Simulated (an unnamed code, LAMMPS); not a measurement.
# A frame of liquid 52SiO2-48Li2O (mol %) from 3300 K, run at 300 K (69 atoms) in motion, part 3 of 3

How do the atoms of a frame of liquid 52SiO2-48Li2O (mol %) from 3300 K, run at 300 K (69 atoms) move, and what local order do they keep?

unnamed code; Kohn-Sham DFT, PBE, PAW (set soft_2), plane waves.

The cell: 12 Si, 22 Li and 35 O. The network of bonds at the start is that of the classical potential that made the cell. The cell was made at 3300 K but the dynamics is set to 300 K: the trajectory isn't one at 3300 K. Only the Γ point is sampled, in a cell whose shortest periodic width is 9 Å.

So far, density (g/cm³): step 4 (distances and neighbours late in the run) 2.33.

### Step 5. Single point at the last frame (continued)

The levels nearest the highest filled one (over half full), pooled over k-points and spins:

| level less the highest filled one (eV) | occupation |
| --- | --- |
| -0.980 | 2 |
| -0.946 | 2 |
| -0.532 | 2 |
| -0.51 | 2 |
| -0.391 | 2 |
| 0 | 2 |
| 2.25 | 0 |
| 3.48 | 0 |
| 3.82 | 0 |
| 3.96 | 0 |
| 4.18 | 0 |
| 4.47 | 0 |

Valence density in the ac plane at fractional y = 0.408, with atoms of Si and Li and O within 0.2 Å of it. It is the smooth field of the valence electrons, not physical close to the nuclei.

Values in e/Å³, 13 rows by 16 columns, each cell a mean:
```
0.1 0.0 0.0 0.0 0.2 1.8 6.0 2.8 0.5 0.4 1.3 1.8 0.8 0.2 0.2 0.2
0.1 0.1 0.0 0.0 0.1 0.5 1.4 0.7 0.2 0.2 1.0 1.5 0.6 0.3 0.2 0.2
0.2 0.1 0.0 0.0 0.0 0.0 0.1 0.1 0.1 0.1 0.1 0.2 0.1 0.1 0.2 0.2
2.8 0.6 0.1 0.0 0.0 0.0 0.1 0.3 0.5 0.2 0.1 0.0 0.0 0.1 0.4 2.4
4.3 0.7 0.1 0.1 0.1 0.1 0.5 3.0 4.7 1.0 0.1 0.1 0.0 0.1 0.5 3.6
0.5 0.1 0.0 0.1 0.2 0.2 0.5 2.4 3.2 0.8 0.2 0.3 0.1 0.1 0.1 0.4
0.0 0.0 0.0 0.1 0.2 0.2 0.2 0.4 0.3 0.1 0.1 0.2 0.4 0.2 0.1 0.0
0.0 0.0 0.0 0.1 0.3 0.8 0.7 0.2 0.0 0.0 0.0 0.1 0.2 0.1 0.0 0.0
0.1 0.1 0.1 0.1 0.3 0.9 0.7 0.2 0.1 0.1 0.1 0.1 0.3 0.1 0.0 0.0
0.1 0.3 0.3 0.1 0.1 0.2 0.2 0.1 0.3 0.6 0.3 0.3 3.7 1.4 0.1 0.1
0.1 0.2 0.2 0.1 0.0 0.0 0.0 0.1 0.6 1.0 0.4 0.1 0.5 0.9 0.9 0.2
0.1 0.0 0.1 0.2 0.1 0.1 0.1 0.2 0.3 0.4 0.3 0.1 0.3 1.9 2.4 0.5
0.1 0.0 0.0 0.3 0.2 0.6 1.6 1.1 0.3 0.2 0.4 0.3 0.3 0.7 0.9 0.3
```
Columns run along a (9.1 Å), rows up along c (9.1 Å). Atoms in or near the plane, at fractional coordinates: Si at (0.87, 0.94), Si at (0.55, 0.06), Si at (0.37, 0.51), Li at (0.78, 0.26), O at (0.99, 0.67), O at (0.40, 0.95), O at (0.50, 0.62).

Electrostatic potential energy in the ac plane at fractional y = 0.408, with atoms of Si and Li and O within 0.2 Å of it. With pseudopotentials it is smooth inside the atoms' cores, unlike the true potential.

Values in eV, 13 rows by 16 columns, each cell a mean:
```
  5   8   7   6   7 -10 -42 -22  -3  -4  -7 -14 -11 -43 -46 -16
  6   8   8   9  10   6  -5   3   7   7  -1  -9  -4 -27 -30  -6
  7   7   8   9  10  10   9   8   6   7   7   6   5   2   2   5
-21   3   8   9   9   9   9   7   4   6   5   4   5   7   6 -16
-32   2   8   9   7   4   3 -22 -34  -3   1  -1   3   7   6 -27
  6   9   9   7  -3 -28 -30 -23 -24   1  -1  -5   4   8   9   7
 10  10   9   6  -9 -41 -44 -13   6   8   6   5   6   8   9   9
 10  10  10   8   3  -9 -11   2   7   8   8   7   7   7   8   9
 10  10  10  10   9   1   3   8   9   8   7   4  -3   0   6   9
  9   8   8  10  10   9   9   9   7   3   5  -3 -23 -13   6   9
  8   4   5   7   8   9   8   5  -1  -6   3   4  -2  -3   1   9
  8   5   3  -3   1   7   6  -7 -37 -36  -7   5   6 -13 -19   6
  7   6   3  -6  -1   4  -9 -13 -41 -41 -10   5   3 -12 -15   1
```
Columns run along a (9.1 Å; values clipped at the 3rd and 97th percentile), rows up along c (9.1 Å). Atoms in or near the plane, at fractional coordinates: Si at (0.87, 0.94), Si at (0.55, 0.06), Si at (0.37, 0.51), Li at (0.78, 0.26), O at (0.99, 0.67), O at (0.40, 0.95), O at (0.50, 0.62).

Mean Löwdin charges: Li +0.78, O -0.90, Si +1.53 e (they miss 1.2 % of the electrons, so they add up to more than the cell's charge). The largest share in the top eV of filled states is O p (97 % of the projected weight), and in the lowest eV of empty states Li s (41 % of the projected weight).

A closer look about O55, whose charge lies farthest from its element's mean: 10 atoms, nearest first, numbered in the order of the input, with positions taken from that point.

| atom | x | y | z | distance (Å) | bonds | Löwdin charge (e) | Fx | Fy | Fz (eV/Å) |
| --- | --- | --- | --- | --- | --- | --- | --- | --- | --- |
| O55 | 0.00 | 0.00 | 0.00 | 0.00 | 2 | -0.75 | -0.07 | -1.39 | 0.56 |
| Si5 | 0.66 | -1.51 | 0.38 | 1.69 | 4 | 1.53 | 1.15 | 1.04 | -3.81 |
| Si4 | 0.02 | 1.76 | 0.17 | 1.76 | 5 | 1.53 | 3.10 | -1.88 | 1.51 |
| O59 | 0.17 | 1.32 | 2.03 | 2.43 | 4 | -0.81 | -3.20 | -3.55 | 1.15 |
| O39 | -0.13 | 1.84 | -1.60 | 2.45 | 3 | -0.83 | 1.66 | 0.81 | 0.45 |
| Si8 | -1.13 | -0.08 | 2.43 | 2.69 | 4 | 1.47 | 0.72 | -0.45 | 2.04 |
| O61 | 2.28 | -1.41 | -0.45 | 2.72 | 3 | -0.81 | -0.83 | 1.51 | -0.66 |
| O69 | -1.07 | -1.75 | 1.86 | 2.77 | 5 | -0.93 | 0.10 | 2.00 | -1.59 |
| O41 | -1.42 | 2.46 | 0.42 | 2.87 | 4 | -0.86 | -1.78 | -1.08 | -1.37 |
| O67 | -2.09 | -1.00 | -1.77 | 2.92 | 5 | -0.92 | 0.82 | 0.89 | -0.49 |

The column of bonds counts only the pairs O-Li within 2.58 Å, O-Si within 2.16 Å; other neighbours, such as metal atoms beside each other in a compound, aren't counted, and periodic images can show an atom twice.

### Step 6. Summary of results

```yaml
mean_temperature_second_half: 2167 K
temperature_swing_second_half: 164.7 K
slope_of_the_conserved_energy_against_time_by_least_squares: 0.0283 meV/atom/ps
free_energy_per_atom: -464.5071 eV/atom
pressure: -0.5301 GPa
r_m_s_force_component: 1.557 eV/Å
spacing_of_highest_filled_and_lowest_empty_level: 2.245 eV
wall_time_of_the_2_dft_runs: 14 min
```

**Reading.** Over the second half of 651 fs the temperature averages 2167 K with swings of 165 K r.m.s. The conserved energy stays within 0.87 meV/atom, peak to peak. The mean temperature of 2167 K lies well off the 300 K of the input: without a thermostat, the energy that the start releases heats the cell. The count of bonds goes from 126 in the first frame to 132 in the last, by one set of cutoffs: 44 pairs passed out of them and 50 came within. The run spans 0.65 ps, too short for its means to be equilibrium values. By these cutoffs 64 % of Li atoms have 4, 49 % of O atoms have 4 and 92 % of Si atoms have 4 bonded neighbours. 40 % of the oxygens bridge two formers (Si) and 60 % are non-bridging.

Filled and empty levels are parted by 2.25 eV (at Γ alone); a semilocal functional tends to put such gaps too low. In a disordered cell it changes from sample to sample and from frame to frame.

Caveats: The network of bonds at the start is that of the classical potential that made the cell; in DFT 44 of its 126 bonded pairs passed out of the cutoffs and 50 came within them. The pressure of a single frame lacks the kinetic term, about 2.8 GPa here.

Measured cost of this study's runs, whether or not they are used above (Li22Si12O35, 69 atoms), on shared hosts:

| program | run | level | k-mesh | cutoff | hardware | wall time |
| --- | --- | --- | --- | --- | --- | --- |
| unnamed code | dynamics of 651 steps | PBE | 1×1×1 | 420 eV | 4 threads of Intel Xeon 6975P-C (Granite Rapids) | 14 min |
| unnamed code | SCF and DOS | PBE | 1×1×1 | 420 eV | 4 threads of Intel Xeon 6975P-C (Granite Rapids) | 3.6 s |

[Logs are printed without paths, hosts, clocks, repeated set-up lines and the standing remarks that a program may print on its own settings, such as how far it seeks lower states.]

[Hosts, paths, dates, database ids (printed as entryN), source tags and the programs' standing remarks are cut or masked in the printed files.]
